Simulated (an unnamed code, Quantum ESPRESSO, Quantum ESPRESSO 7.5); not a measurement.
## Complex bands of Si, diamond type, lattice constant set to 5.387 Å

How good a tunnel barrier is Si, diamond type, lattice constant set to 5.387 Å?

Program: Quantum ESPRESSO 7.5. Level of theory: plane-wave DFT, LDA, PseudoDojo norm-conserving pseudopotentials (cross-check by the unnamed code with PAW datasets). Results are calculated unless marked as measured.

**1. The structure**

The structure is cubic, space group Fd-3m (No. 227). Conventional cell: a = 5.387 Å, b = 5.387 Å, c = 5.387 Å, α = 90.00°, β = 90.00°, γ = 90.00°. Nearest to Si lie 4 Si at 2.33 Å.

Coordinates:

```cif
data_structure
_symmetry_space_group_name_H-M 'P 1'
_symmetry_Int_Tables_number 1
_cell_length_a 3.8092
_cell_length_b 3.8092
_cell_length_c 5.3870
_cell_angle_alpha 90.000
_cell_angle_beta 90.000
_cell_angle_gamma 90.000
_cell_volume 78.16
loop_
_atom_site_label
_atom_site_type_symbol
_atom_site_fract_x
_atom_site_fract_y
_atom_site_fract_z
_atom_site_occupancy
Si1 Si 0.00000 0.00000 0.00000 1
Si2 Si 0.50000 0.00000 0.25000 1
Si3 Si 0.50000 0.50000 0.50000 1
Si4 Si 0.00000 0.50000 0.75000 1
```

**2. Ground state**

pwcond needs a cell whose third axis lies along the current and stands perpendicular to the other two.

scf.in

```
&control
  prefix = 'scf'
  outdir = './out'
  pseudo_dir = './pseudo'
  calculation = 'scf'
  tprnfor = .true.
/
&system
  ibrav = 0
  nat = 4
  ntyp = 1
  ecutwfc = 28
  ecutrho = 112
  occupations = 'fixed'
  nbnd = 12
/
&electrons
  conv_thr = 1e-09
  mixing_beta = 0.6
  electron_maxstep = 120
/
ATOMIC_SPECIES
  Si  28.0850  Si.dojo-sr-lda-0.4.1-standard.upf
CELL_PARAMETERS angstrom
  3.80918423025193 0.00000000000000 0.00000000000000
  0.00000000000000 3.80918423025193 0.00000000000000
  0.00000000000000 0.00000000000000 5.38700000000000
ATOMIC_POSITIONS crystal
  Si  0.000000000000 0.000000000000 0.000000000000
  Si  0.500000000000 0.000000000000 0.250000000000
  Si  0.500000000000 0.500000000000 0.500000000000
  Si  0.000000000000 0.500000000000 0.750000000000
K_POINTS automatic
  6 6 6 0 0 0
```

Launch:

```
$ OMP_NUM_THREADS=1 mpirun -n 2 pw.x -nk 2 -in scf.in > scf.out
```

The log of the run:

```text
Program PWSCF v.7.5 starts
[citation notice left out]

     Parallel version (MPI & OpenMP), running on       2 processor cores
     Number of MPI processes:                 2
     Threads/MPI process:                     1

     MPI processes distributed on     1 nodes
[...]
Current dimensions of program PWSCF are:
     Max number of different atomic species (ntypx) = 10
     Max number of k-points (npk) =  40000
     Max angular momentum in pseudopotentials (lmaxx) =  4
     Found identity + ( -0.5000 -0.5000 -0.5000) symmetry
     This is a supercell, fractional translations are disabled
     Message from routine setup:
     using ibrav=0 with symmetry is DISCOURAGED, use correct ibrav instead

     K-points division:     npool     =       2
     Subspace diagonalization in iterative solution of the eigenvalue problem:
     a serial algorithm will be used

     G-vector sticks info
     --------------------
     sticks:   dense  smooth     PW     G-vecs:    dense   smooth      PW
     Sum         465     465    145                10555    10555    1891

     Using Slab Decomposition

     bravais-lattice index     =            0
     lattice parameter (alat)  =       7.1983  a.u.
     unit-cell volume          =     527.4819 (a.u.)^3
     number of atoms/cell      =            4
     number of atomic types    =            1
     number of electrons       =        16.00
     number of Kohn-Sham states=           12
     kinetic-energy cutoff     =      28.0000  Ry
     charge density cutoff     =     112.0000  Ry
     scf convergence threshold =      1.0E-09
     mixing beta               =       0.6000
     number of iterations used =            8  plain     mixing
     Exchange-correlation= SLA  PW   NOGX NOGC
                           (   1   4   0   0   0   0   0)

     celldm(1)=   7.198315  celldm(2)=   0.000000  celldm(3)=   0.000000
     celldm(4)=   0.000000  celldm(5)=   0.000000  celldm(6)=   0.000000

     crystal axes: (cart. coord. in units of alat)
               a(1) = (   1.000000   0.000000   0.000000 )
               a(2) = (   0.000000   1.000000   0.000000 )
               a(3) = (   0.000000   0.000000   1.414214 )

     reciprocal axes: (cart. coord. in units 2 pi/alat)
               b(1) = (  1.000000  0.000000  0.000000 )
               b(2) = (  0.000000  1.000000  0.000000 )
               b(3) = (  0.000000  0.000000  0.707107 )

     PseudoPot. # 1 for Si read from file:
     ./pseudo/Si.dojo-sr-lda-0.4.1-standard.upf
     Pseudo is Norm-conserving + core correction, Zval =  4.0
     Generated using ONCVPSP code by D. R. Hamann
     Using radial grid of 1510 points,  6 beta functions with:
                l(1) =   0
                l(2) =   0
                l(3) =   1
                l(4) =   1
                l(5) =   2
                l(6) =   2

     atomic species   valence    mass     pseudopotential
     Si                4.00    28.08500     Si( 1.00)

      8 Sym. Ops. (no inversion) found

   Cartesian axes

     site n.     atom                  positions (alat units)
         1        Si     tau(   1) = (   0.0000000   0.0000000   0.0000000  )
         2        Si     tau(   2) = (   0.5000000   0.0000000   0.3535534  )
         3        Si     tau(   3) = (   0.5000000   0.5000000   0.7071068  )
         4        Si     tau(   4) = (   0.0000000   0.5000000   1.0606602  )

     number of k points=    40
                       cart. coord. in units 2pi/alat
        k(    1) = (   0.0000000   0.0000000   0.0000000), wk =   0.0092593
        k(    2) = (   0.0000000   0.0000000   0.1178511), wk =   0.0185185
        k(    3) = (   0.0000000   0.0000000   0.2357023), wk =   0.0185185
        k(    4) = (   0.0000000   0.0000000  -0.3535534), wk =   0.0092593
        k(    5) = (   0.0000000   0.1666667   0.0000000), wk =   0.0370370
        k(    6) = (   0.0000000   0.1666667   0.1178511), wk =   0.0740741
        k(    7) = (   0.0000000   0.1666667   0.2357023), wk =   0.0740741
        k(    8) = (   0.0000000   0.1666667  -0.3535534), wk =   0.0370370
        k(    9) = (   0.0000000   0.3333333   0.0000000), wk =   0.0370370
        k(   10) = (   0.0000000   0.3333333   0.1178511), wk =   0.0740741
[...]
k(   40) = (  -0.5000000  -0.5000000  -0.3535534), wk =   0.0092593

     Dense  grid:    10555 G-vectors     FFT dimensions: (  25,  25,  36)

     Estimated max dynamical RAM per process >      14.32 MB

     Estimated total dynamical RAM >      26.06 MB

     Initial potential from superposition of free atoms

     starting charge      15.9978, renormalised to      16.0000
     Starting wfcs are   16 randomized atomic wfcs

     total cpu time spent up to now is        0.4 secs

     per-process dynamical memory:    16.1 Mb

     Self-consistent Calculation

     iteration #  1     ecut=    28.00 Ry     beta= 0.60
     Davidson diagonalization with overlap
     ethr =  1.00E-02,  avg # of iterations =  3.9

     Threshold (ethr) on eigenvalues was too large:
     Diagonalizing with lowered threshold

     Davidson diagonalization with overlap
     ethr =  6.82E-04,  avg # of iterations =  2.0

     total cpu time spent up to now is        0.7 secs

     total energy              =     -34.09633056 Ry
     estimated scf accuracy    <       0.12063886 Ry

     iteration #  2     ecut=    28.00 Ry     beta= 0.60
[...]
total energy              =     -34.09884284 Ry
     estimated scf accuracy    <       0.01004572 Ry

     iteration #  3     ecut=    28.00 Ry     beta= 0.60
[...]
total energy              =     -34.09982713 Ry
     estimated scf accuracy    <       0.00022061 Ry

     iteration #  4     ecut=    28.00 Ry     beta= 0.60
[...]
c_bands:  1 eigenvalues not converged
[...]
total energy              =     -34.09988943 Ry
     estimated scf accuracy    <       0.00000978 Ry

     iteration #  5     ecut=    28.00 Ry     beta= 0.60
[...]
total energy              =     -34.09989234 Ry
     estimated scf accuracy    <       0.00000024 Ry

     iteration #  6     ecut=    28.00 Ry     beta= 0.60
[...]
total energy              =     -34.09989238 Ry
     estimated scf accuracy    <       0.00000009 Ry

     iteration #  7     ecut=    28.00 Ry     beta= 0.60
[...]
total energy              =     -34.09989239 Ry
     estimated scf accuracy    <          1.5E-09 Ry

     iteration #  8     ecut=    28.00 Ry     beta= 0.60
[...]
End of self-consistent calculation

          k = 0.0000 0.0000 0.0000 (  1297 PWs)   bands (ev):

    -5.8361  -1.6084  -1.6084   3.3776   3.3776   6.2926   6.2935   6.2935
     6.8664   6.8664   8.8385   8.8394

          k = 0.0000 0.0000 0.1179 (  1321 PWs)   bands (ev):

    -5.7122  -2.8432  -0.2280   3.4891   3.4891   5.6011   5.8492   5.8492
     6.7340   7.3344   8.5449   9.4329

          k = 0.0000 0.0000 0.2357 (  1309 PWs)   bands (ev):

    -5.3423  -3.8935   1.2474   3.8199   3.8199   4.2521   5.0680   5.0680
     6.9028   7.9274   8.1655  10.6546

          k = 0.0000 0.0000-0.3536 (  1298 PWs)   bands (ev):

    -4.7324  -4.7324   2.7608   2.7608   4.3573   4.3573   4.3573   4.3573
     7.3255   7.3255   9.3402   9.3402

          k = 0.0000 0.1667 0.0000 (  1322 PWs)   bands (ev):

    -5.5893  -1.7430  -1.3428   2.3283   3.5750   4.6873   5.3985   6.1759
     7.0962   8.7566   9.0920   9.2370

          k = 0.0000 0.1667 0.1179 (  1323 PWs)   bands (ev):

    -5.4675  -2.7023  -0.3334   2.5503   3.6821   3.8745   5.8319   5.8326
     7.2337   8.6298   8.9308   9.4980

[...]
highest occupied, lowest unoccupied level (ev):     6.2935    6.7340

!    total energy              =     -34.09989239 Ry
     estimated scf accuracy    <          2.0E-11 Ry

     The total energy is the sum of the following terms:
     one-electron contribution =      10.06649636 Ry
     hartree contribution      =       2.15209965 Ry
     xc contribution           =     -12.45241655 Ry
     ewald contribution        =     -33.86607186 Ry

     convergence has been achieved in   8 iterations

     Forces acting on atoms (cartesian axes, Ry/au):

     atom    1 type  1   force =     0.00000000    0.00000000    0.00000000
     atom    2 type  1   force =     0.00000000    0.00000000   -0.00000002
     atom    3 type  1   force =     0.00000000    0.00000000    0.00000000
     atom    4 type  1   force =     0.00000000    0.00000000    0.00000002

     Total force =     0.000000     Total SCF correction =     0.000002
     SCF correction compared to forces is large: reduce conv_thr to get better values

[...]
=------------------------------------------------------------------------------=
   JOB DONE.
=------------------------------------------------------------------------------=
```

It took 2.5 s on 2 MPI ranks of AMD EPYC 9R45, shared host; peak memory 0.12 GiB; 4.8 s of CPU time.

Read from the output:

- free energy: -463.9527 eV
- valence top, on the run's zero: 6.293 eV
- conduction bottom, on the run's zero: 6.734 eV
- gap by band count: 0.4405 eV

The run needed 8 iterations to bring the estimated error under 1e-09 Ry.

(Part 1 of 4 ends here.)

[Logs are printed without paths, hosts, clocks, repeated set-up lines and the standing remarks that a program may print on its own settings, such as how far it seeks lower states.]

[Hosts, paths, dates, database ids (printed as entryN), source tags and the programs' standing remarks are cut or masked in the printed files.]

[Maps of the electrostatic potential energy from the unnamed code leave out the sawtooth potential of an applied field or a dipole correction, so their vacuum need not be flat; planar profiles and work functions include it.]
